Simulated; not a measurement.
## Stack of 2H-CrOSe under HfSi2N4, upper layer turned by 180° in a perpendicular field

Wanted: the out-of-plane response of the stack of 2H-CrOSe under HfSi2N4, upper layer turned by 180°. A positive field points along +c.

Method: plane-wave DFT, PBE-D4, built-in PAW, in the first sound run; inputs show where later runs differ.

Report form: the programs' logs are mostly left out.

**1. The starting structure**

The cell holds 10 atoms: 1 Se, 1 Cr, 1 O, 4 N, 2 Si and 1 Hf. Cell: a = 2.923 Å, b = 2.923 Å, c = 31.252 Å, α = 90.0°, β = 90.0°, γ = 120.0°. Regions: layer 1: 2H-CrOSe, 3 atoms (1 Se, 1 Cr and 1 O); layer 2: HfSi2N4, 7 atoms (4 N, 2 Si and 1 Hf). Vacuum lies along c.

Structure file:

```xyz
10
Lattice="2.9234 0.0000 0.0000 -1.4617 2.5317 0.0000 0.0000 0.0000 31.2516" Properties=species:S:1:pos:R:3
Se    0.0000    1.6878    9.0000
Cr    0.0000    0.0000   10.8029
O     0.0000    1.6878   11.7375
N     0.0000    1.6878   14.7875
Si    0.0000    0.0000   15.2569
N     0.0000    0.0000   17.0069
Hf    0.0000    1.6878   18.5196
N     0.0000    0.0000   20.0322
Si    0.0000    0.0000   21.7822
N     0.0000    1.6878   22.2516
```

**2. Relaxation**

The starting cell is a guess, so the in-plane lattice and the atoms are relaxed first, with the slab cut off from its images along the normal. The program lengthens the vector along the normal by itself, so c and the volume that it reports differ from the typed ones.

Contents of input.yaml:

```yaml
crystal:
  lattice:
    - [2.923391, 0.0, 0.0]
    - [-1.4616955, 2.5317308712, 0.0]
    - [0.0, 0.0, 31.2516280649]
  atoms:
    - { symbol: Se, position: [0.3333333333, 0.6666666667, 0.2879849965] }
    - { symbol: Cr, position: [0.0, 0.0, 0.3456751604] }
    - { symbol: O, position: [0.3333333333, 0.6666666667, 0.3755796534] }
    - { symbol: "N", position: [0.3333333333, 0.6666666667, 0.4731745689] }
    - { symbol: Si, position: [0.0, 0.0, 0.4881956193] }
    - { symbol: "N", position: [0.0, 0.0, 0.544192702] }
    - { symbol: Hf, position: [0.3333333333, 0.6666666667, 0.5925947862] }
    - { symbol: "N", position: [0.0, 0.0, 0.6409968704] }
    - { symbol: Si, position: [0.0, 0.0, 0.696993953] }
    - { symbol: "N", position: [0.3333333333, 0.6666666667, 0.7120150035] }
  periodic: [true, true, false]
kpoints:
  mp_grid: { grid: [12, 12, 1] }
hamiltonian:
  xc: pbe
  dispersion: d4
scf:
  occupations: { method: fermi_dirac, width: 0.05 }
  convergence: { dr2_threshold: 1.0e-09 }
relax:
  f_tol: 0.004
  max_steps: 90
  cell: {}
output:
  write_potential: true
  write_density: true
  volumetric_format: npy
```

Launch:

```console
$ dft run input.yaml --threads 4 --pin off --max-ram 6144MiB --backend cpu --events-out ev --progress --plain --runs-dir out
```

It took 5.8 min on 4 threads of AMD EPYC 7R43, shared host; peak memory 1.1 GiB; 20 min of CPU time.

This run has no spin polarisation, although Cr can carry a moment.

The steps of the relaxation:

```csv
step,energy less that of the first step (eV),largest force component (eV/Å),volume (Å³)
1,0.0000,4.0661,372.31
2,-1.3318,0.8411,378.76
3,-1.4969,1.2468,403.89
4,-1.5487,1.1435,398.28
5,-1.6716,0.1323,393.70
6,-1.6829,0.0602,390.41
7,-1.6836,0.0147,390.09
8,-1.6836,0.0055,390.16
9,-1.6836,0.0008,390.17
10*,-1.7041,0.0014,390.17
11,-1.7038,0.0017,390.68
12*,-1.7043,0.0017,390.68
```

Relaxation steps marked * repeat the geometry before them on a plane-wave basis chosen anew for their cell, so energy and pressure can jump there.

The run keeps the 6 symmetry operations that it works with, so distortions that break them were not tested.

```csv
cell as run,before,after,change
a (Å),2.923,2.995,+2.4 %
b (Å),2.923,2.995,+2.4 %
```

The atoms that moved most (Å, along periodic axes as changes of fractional coordinates times the final cell, across vacuum about the mean position):

```csv
atom,dx,dy,dz,length
Si9,0.000,0.000,-0.348,0.348
N8,0.000,0.000,-0.337,0.337
N10,0.000,0.000,-0.330,0.330
Se1,0.000,0.000,0.244,0.244
Si5,0.000,0.000,0.189,0.189
N6,0.000,0.000,0.177,0.177
N4,0.000,0.000,0.176,0.176
O3,0.000,0.000,0.161,0.161
```

Final coordinates:

```xyz
10
Lattice="2.9946 0.0000 0.0000 -1.4973 2.5934 0.0000 0.0000 0.0000 50.3033" Properties=species:S:1:pos:R:3
Se    0.0000    1.7290    9.2443
Cr    0.0000    0.0000   10.9500
O     0.0000    1.7290   11.8982
N     0.0000    1.7290   14.9632
Si    0.0000    0.0000   15.4459
N     0.0000    0.0000   17.1843
Hf    0.0000    1.7290   18.4397
N     0.0000    0.0000   19.6956
Si    0.0000    0.0000   21.4341
N     0.0000    1.7290   21.9220
```

Numbers from this step:

```
energy at zero smearing : -27953.0195 eV
```

The lattice constant a goes from 2.923 to 2.995 Å.

**3. Single point, field 0**

A sawtooth potential applies the field, turning back in the middle of the vacuum. With the dipole correction the typed value is the field outside the slab. The induced dipole is small, so the SCF threshold is tight.

The cell differs from the one that the last finished run ended in (c 50.303 → 30.678 Å).

Contents of input.yaml:

```yaml
crystal:
  lattice:
    - [2.994648291, 0.0, 0.0]
    - [-1.4973241455, 2.5934414954, 0.0]
    - [0.0, 0.0, 30.6777436368]
  atoms:
    - { symbol: Se, position: [0.3333333333, 0.6666666667, 0.2933722932] }
    - { symbol: Cr, position: [0.0, 0.0, 0.3489732063] }
    - { symbol: O, position: [0.3333333333, 0.6666666667, 0.3798813744] }
    - { symbol: "N", position: [0.3333333333, 0.6666666667, 0.4797905276] }
    - { symbol: Si, position: [0.0, 0.0, 0.4955241188] }
    - { symbol: "N", position: [0.0, 0.0, 0.5521921085] }
    - { symbol: Hf, position: [0.3333333333, 0.6666666667, 0.5931140674] }
    - { symbol: "N", position: [0.0, 0.0, 0.6340540153] }
    - { symbol: Si, position: [0.0, 0.0, 0.6907209192] }
    - { symbol: "N", position: [0.3333333333, 0.6666666667, 0.7066277068] }
kpoints:
  mp_grid: { grid: [18, 18, 1] }
  band_path:
    path: [[0, 0, 0], [0.5, 0, 0], [0.33333333, 0.33333333, 0], [0, 0, 0]]
    npoints: 16
hamiltonian:
  xc: pbe
  dispersion: d4
scf:
  occupations: { method: fermi_dirac, width: 0.02585 }
  convergence: { dr2_threshold: 1.0e-10 }
efield:
  axis: 3
  dipole_correction: true
  ramp_position: 0.97
  ramp_width: 0.06
  amplitude: 0
output:
  dos: { projected: true, e_range: [-6, 5] }
  bader: true
  write_potential: true
  write_density: true
  volumetric_format: npy
  elf: true
```

Wall time 83 s (4 threads); peak memory 1 GiB.

This step gave:

- energy at zero smearing: -27953.0219 eV
- work function, upper face: 6.110 eV
- work function, lower face: 4.155 eV
- dipole along the normal: -0.08390 e·Å
- step between the vacuum levels: 1.955 eV

Running mean over a fixed 2.7 Å (it still follows the layers) of the planar mean; the ramp of the sawtooth is left out. The electron's electrostatic potential energy less the Fermi level by z:

z (Å), electron's electrostatic potential energy less the Fermi level (eV) and a bar from the least value:
```
        4        4.2 ##########################
        5        4.2 ##########################
        6        4.1 ##########################
        7        2.9 ########################
        8       -1.2 #################
        9       -5.4 #########
       10       -9.2 ##
       11       -8.0 #####
       12       -2.6 ##############
       13        2.5 #######################
       14       -3.4 #############
       15       -7.4 ######
       16       -8.5 ####
       17       -7.3 ######
       18      -10.5 
       19       -8.7 ###
       20       -7.2 ######
       21       -8.2 ####
       22       -5.8 #########
       23        2.1 #######################
       24        5.9 ##############################
       25        6.1 ##############################
       26        6.1 ##############################
       27        6.1 ##############################
```

The density of states has structure finer than the step of the table below, so its rows give means over 0.25 eV, whole bins alone (the curve runs from -6 to 1.99 eV). Peaks (eV: height): -4.680: 18.5, -4.570: 14.3, -4.460: 15.4, -4.370: 15.3, -1.120: 12.7, 1.390: 12.2, 1.470: 20.3.

Density of states against energy, zero at the Fermi level; means over each step:

```csv
energy (eV),density of states (states/eV a cell)
-5.75,7.67
-5.50,5.76
-5.25,4.02
-5.00,7.35
-4.75,9.07
-4.50,11.4
-4.25,7.56
-4.00,3.72
-3.75,3.38
-3.50,4.20
-3.25,3.63
-3.00,2.88
-2.75,5.03
-2.50,5.78
-2.25,5.84
-2.00,6.92
-1.75,4.95
-1.50,4.30
-1.25,7.42
-1.00,7.83
-0.75,4.62
-0.50,1.61
-0.25,0.870
0.00,1.85
0.25,3.32
0.50,3.82
0.75,3.68
1.00,1.54
1.25,2.80
1.50,11.8
1.75,2.81
```

Projected DOS per atom over height of the atomic layer and energy from the Fermi level. Layers: Se Cr O N Si N Hf N Si N from below.

Ten even steps from '0' (0.00 states/eV) to '9' (3.86 states/eV), each cell a mean:
```
1300002000
1930006000
0100000000
1600000000
1600000000
0300000000
0000000000
0510010000
0303041403
0101021201
1201021201
2201021201
3210010100
2110010100
1001000001
1001011101
1001010101
1153132313
1261021201
1131011101
1131010101
1241010001
```
Columns: height of the atomic layer (Å) from 9 to 21.7 (not evenly spaced); rows upwards: energy from the Fermi level (eV) from -5.96 to 1.96.

The electronic bands at the labelled points (eV, zero at the Fermi level):

```csv
point,band 42,band 43,band 44,band 45,band 46,band 47,band 48,band 49
Γ,-1.24,-1.01,-1.01,0.38,1.52,1.52,2.35,2.70
halfway,-1.83,-1.47,-1.17,-0.60,0.54,1.17,1.48,1.58
M,-1.39,-1.33,-0.80,-0.73,0.21,0.46,1.33,1.63
halfway,-1.85,-1.12,-0.87,-0.63,0.03,0.80,1.61,1.64
K,-2.32,-1.12,-1.07,-0.24,-0.11,1.07,1.32,1.98
halfway,-1.39,-1.38,-1.14,-0.71,0.41,0.86,1.41,1.49
Γ,-1.24,-1.01,-1.01,0.38,1.52,1.52,2.35,2.70
```

Valence density in the ca plane at fractional y = 0.667, with atoms of Se and O and N and Hf within 0.2 Å of it. It is the smooth field of the valence electrons, not physical close to the nuclei.

Ten steps, logarithmic in the rise over the least value, from '0' (0 e/Å³) to '9' (27 e/Å³), each cell a mean:
```
00000000000000000001111122110000000111111222
00000000000000000001111122110000000111111222
00000000000000000112221111221000001222111112
00000000000000000135642112443100013443100113
00000000000000001259963113565310024554200015
00000000000000001259973113566310024554200015
00000000000000000136642112454200013443100013
00000000000000000112222111221000001222111112
```
Columns run along c (16.0 Å, from fractional 0.06 to 0.58 of the cell), rows up along a (3.0 Å). Atoms in or near the plane, at fractional coordinates: Se at (0.29, 0.33), O at (0.38, 0.33), N at (0.48, 0.33).

Electrostatic potential energy in the ca plane at fractional y = 0.667, with atoms of Se and O and N and Hf within 0.2 Å of it. With pseudopotentials it is smooth inside the atoms' cores, unlike the true potential.

Values in eV, 5 rows by 16 columns, each cell a mean:
```
  8   5   3  -5  -4   8   9   3  -7   3   3   0   4   2  -8   4
  8   2  -6  -2  -1   7   9   4  -3   4   0 -11   2   3  -4   5
  7  -7 -12  -2 -17  -9   9 -14 -14   6 -12 -34  -7   6 -20  -8
  7  -8  -8  -3 -24 -15   9 -21 -20   6 -16 -34 -10   6 -27 -14
  8  -2 -12  -1  -2   5   9   2  -3   5  -3 -21   0   4  -5   3
```
Columns run along c (16.0 Å, from fractional 0.23 to 0.75 of the cell; values clipped at the 3rd and 97th percentile), rows up along a (3.0 Å). Atoms in or near the plane, at fractional coordinates: Se at (0.29, 0.33), O at (0.38, 0.33), N at (0.48, 0.33), Hf at (0.59, 0.33), N at (0.71, 0.33).

ELF in the ca plane at fractional y = 0.667, with atoms of Se and O and N and Hf within 0.2 Å of it. It is the smooth field of the valence electrons, not physical close to the nuclei.

Ten even steps from '0' (0.00) to '9' (0.87), each cell a mean:
```
31121110000013443247884114787532443210000000
31121110000013443247885114787532343210000000
74112454200257885224642332465325787642000000
86226898510689897311215886211126989975310000
76248679710797368400028999400037836997420000
76248669810797268410028999400038726997520000
86237899610699898311116897211127989986310000
74112565200368886224542332354225888642100000
```
Columns run along c (16.0 Å, from fractional 0.31 to 0.83 of the cell), rows up along a (3.0 Å). Atoms in or near the plane, at fractional coordinates: O at (0.38, 0.33), N at (0.48, 0.33), Hf at (0.59, 0.33), N at (0.71, 0.33).

The work function of the upper face is 6.11 eV.

**4. Single point, field 0.1 V/Å**

input.yaml: that of step 3 with these lines changed.

```diff
@@ -32,6 +32,4 @@
   ramp_width: 0.06
-  amplitude: 0
+  amplitude: 0.1
 output:
-  dos: { projected: true, e_range: [-6, 5] }
-  bader: true
   write_potential: true
@@ -39,2 +37 @@
   volumetric_format: npy
-  elf: true
```

Elapsed: 90 s, on 4 threads; peak memory 1 GiB.

The dipole is -0.0278 e·Å, 0.0561 e·Å from its value without field.

**5. Single point, field -0.1 V/Å**

input.yaml: that of step 4 with these lines changed.

```diff
@@ -32,3 +32,3 @@
   ramp_width: 0.06
-  amplitude: 0.1
+  amplitude: -0.1
 output:
```

Wall time 90 s (4 threads); peak memory 1 GiB; 5.7 min of CPU time.

The dipole is -0.139 e·Å, -0.0551 e·Å from its value without field.

**6. Atoms held, field 0.5 V/Å**

input.yaml: that of step 5 with these lines changed.

```diff
@@ -32,3 +32,3 @@
   ramp_width: 0.06
-  amplitude: -0.1
+  amplitude: 0.5
 output:
```

The job ended after 2 min (4 threads; peak memory 1 GiB; 7.1 min of CPU time).

The dipole is 0.218 e·Å, 0.302 e·Å from its value without field.

**7. Atoms held, field -0.3 V/Å**

input.yaml: that of step 6 with these lines changed.

```diff
@@ -32,4 +32,6 @@
   ramp_width: 0.06
-  amplitude: 0.5
+  amplitude: -0.3
 output:
+  dos: { projected: true, e_range: [-6, 5] }
+  bader: true
   write_potential: true
@@ -37 +39,2 @@
   volumetric_format: npy
+  elf: true
```

Run time: 2.2 min. Hardware: 4 threads; peak memory 1 GiB.

The dipole is -0.248 e·Å, -0.164 e·Å from its value without field.

**8. Response, atoms held**

This step: plane-wave DFT, PBE-D4, built-in PAW; response to a field along the normal, atoms held.

The dipoles give the slope, and the difference of two potentials shows where the field is screened.

Numbers from this step:

```yaml
equivalent_conductor_thickness_p_eps_0ae: 12.95 Å
distance_between_the_outer_atoms: 12.68 Å
```

The dipole of the cell by applied field:

```csv
applied field (V/Å),dipole of the cell (e·Å)
-0.300,-0.248
-0.100,-0.139
0.000,-0.0839
0.100,-0.0278
0.500,0.218
```

Local field over the applied field, running mean. From the potentials at -0.1 and 0.1 V/Å; running mean over 2.5 Å. The local field over applied field by z:

```csv
z (Å),local field over applied field
5,0.995
6,0.956
7,0.763
8,0.416
9,0.110
10,0.0257
11,0.0859
12,0.267
13,0.388
14,0.299
15,0.170
16,0.120
17,0.0971
18,0.0602
19,0.0858
20,0.123
21,0.172
22,0.339
23,0.656
24,0.921
25,0.991
26,0.999
```

The induced electron density oscillates, so the rows of the table below give means over windows of 1 Å about each position, cut where the curve ends. Its maxima inside the range that stand out by 2 % of the span (Å: e/Å³ per V/Å): 7.8: 0.00367, 10.7: 0.00168, 11.6: -5.2e-4, 13.9: 0.00248, 14.8: 9.5e-4, 16.2: 0.00112, 17.0: 0.00113, 18.7: 0.00121, 19.7: -4.3e-4, 21.0: 0.00162, 21.9: -4.2e-4. Its minima: 10.2: -0.00130, 11.2: -0.00142, 12.2: -0.00291, 14.5: 2.0e-4, 15.3: -0.00154, 16.6: 3.5e-4, 17.6: -0.00119, 19.3: -0.00122, 20.2: -0.00124, 21.6: -1.0e-3, 22.4: -0.00382.

Electrons, planar mean, per unit field. Induced electron density against z; means over each step:

```csv
z (Å),induced electron density (e/Å³ per V/Å)
5,2.8e-5
6,2.5e-4
7,0.00154
8,0.00297
9,8.8e-4
10,-6.2e-4
11,-1.0e-4
12,-0.00197
13,-7.4e-6
14,0.00179
15,-1.5e-4
16,3.3e-4
17,4.3e-4
18,-3.6e-4
19,1.2e-4
20,-8.5e-4
21,5.6e-4
22,-0.00181
23,-0.00250
24,-4.6e-4
25,-4.9e-5
26,-4.4e-6
```

By hand: between -0.1 and 0.1 V/Å the dipole changes by 0.1112 e·Å, a slope of 0.5558 e·Å²/V. A perfect conductor of thickness t has p = ε₀AEt, so t = 180.95 × 0.5558 / 7.766 = 12.95 Å (e/ε₀ = 180.95 V·Å, A in Å²).

The induced dipole is that of a conductor 12.95 Å thick.

**9. Relaxing in the field, field 0.1 V/Å**

This step: plane-wave DFT, PBE-D4, built-in PAW.

Now the atoms may follow the field. A weak field makes forces of meV/Å to tens of meV/Å, so the force tolerance is set well below the usual one.

input.yaml: that of step 7 with these lines changed.

```diff
@@ -17,6 +17,3 @@
 kpoints:
-  mp_grid: { grid: [18, 18, 1] }
-  band_path:
-    path: [[0, 0, 0], [0.5, 0, 0], [0.33333333, 0.33333333, 0], [0, 0, 0]]
-    npoints: 16
+  mp_grid: { grid: [12, 12, 1] }
 hamiltonian:
@@ -32,6 +29,7 @@
   ramp_width: 0.06
-  amplitude: -0.3
+  amplitude: 0.1
+relax:
+  f_tol: 0.001
+  max_steps: 60
 output:
-  dos: { projected: true, e_range: [-6, 5] }
-  bader: true
   write_potential: true
@@ -39,2 +37 @@
   volumetric_format: npy
-  elf: true
```

Wall time 88 s (4 threads); peak memory 0.81 GiB.

No atom moved by 0.005 Å in the relaxation.

Numbers from this step:

```yaml
energy_at_zero_smearing: -27953.0148 eV
dipole_along_the_normal: -0.02501 e·Å
```

The relaxation took 5 steps and lowered the energy by 1.4e-4 eV; the largest force on the free atoms ends at 8.3e-4 eV/Å.

The dipole is -0.0250 e·Å, 0.0589 e·Å from its value without field.

**10. Relaxing in the field, field -0.1 V/Å**

The opposite sign, again from the field-free geometry; the difference of the two cancels what relaxes without a field.

input.yaml: that of step 9 with these lines changed.

```diff
@@ -29,3 +29,3 @@
   ramp_width: 0.06
-  amplitude: 0.1
+  amplitude: -0.1
 relax:
```

The job ended after 84 s (4 threads; peak memory 0.81 GiB; 5.1 min of CPU time).

The steps of the relaxation:

```csv
step,energy less that of the first step (eV),largest force component (eV/Å)
1,0.0000,0.0594
2,-0.0002,0.0281
3,-0.0002,0.0119
4,-0.0002,0.0045
5,-0.0002,0.0009
```

Forces are held to the 6 operations that the run works with; a distortion that breaks them can't arise in this run.

Final coordinates:

```xyz
10
Lattice="2.9946 0.0000 0.0000 -1.4973 2.5934 0.0000 0.0000 0.0000 30.6777" Properties=species:S:1:pos:R:3
Se    0.0000    1.7290    8.9969
Cr    0.0000    0.0000   10.6999
O     0.0000    1.7290   11.6527
N     0.0000    1.7290   14.7216
Si    0.0000    0.0000   15.2021
N     0.0000    0.0000   16.9416
Hf    0.0000    1.7290   18.1955
N     0.0000    0.0000   19.4529
Si    0.0000    0.0000   21.1903
N     0.0000    1.7290   21.6809
```

This step gave:

```yaml
energy_at_zero_smearing: -27953.0317 eV
dipole_along_the_normal: -0.1429 e·Å
```

The relaxation took 5 steps and lowered the energy by 2.3e-4 eV; the largest force on the free atoms ends at 9.4e-4 eV/Å.

The dipole is -0.143 e·Å, -0.0590 e·Å from its value without field.

[end of part 1 of 2]

[Logs are printed without paths, hosts, clocks, repeated set-up lines and the standing remarks that a program may print on its own settings, such as how far it seeks lower states.]

[Hosts, paths, dates, database ids (printed as entryN), source tags and the programs' standing remarks are cut or masked in the printed files.]

[Maps of the electrostatic potential energy from the program leave out the sawtooth potential of an applied field or a dipole correction, so their vacuum need not be flat; planar profiles and work functions include it.]

[The density of states shown here was stored with 400 of the rows of the run's finer table, so its peaks can read low, often by over a quarter, or be missed, and its means over a window can be off by a tenth or more.]
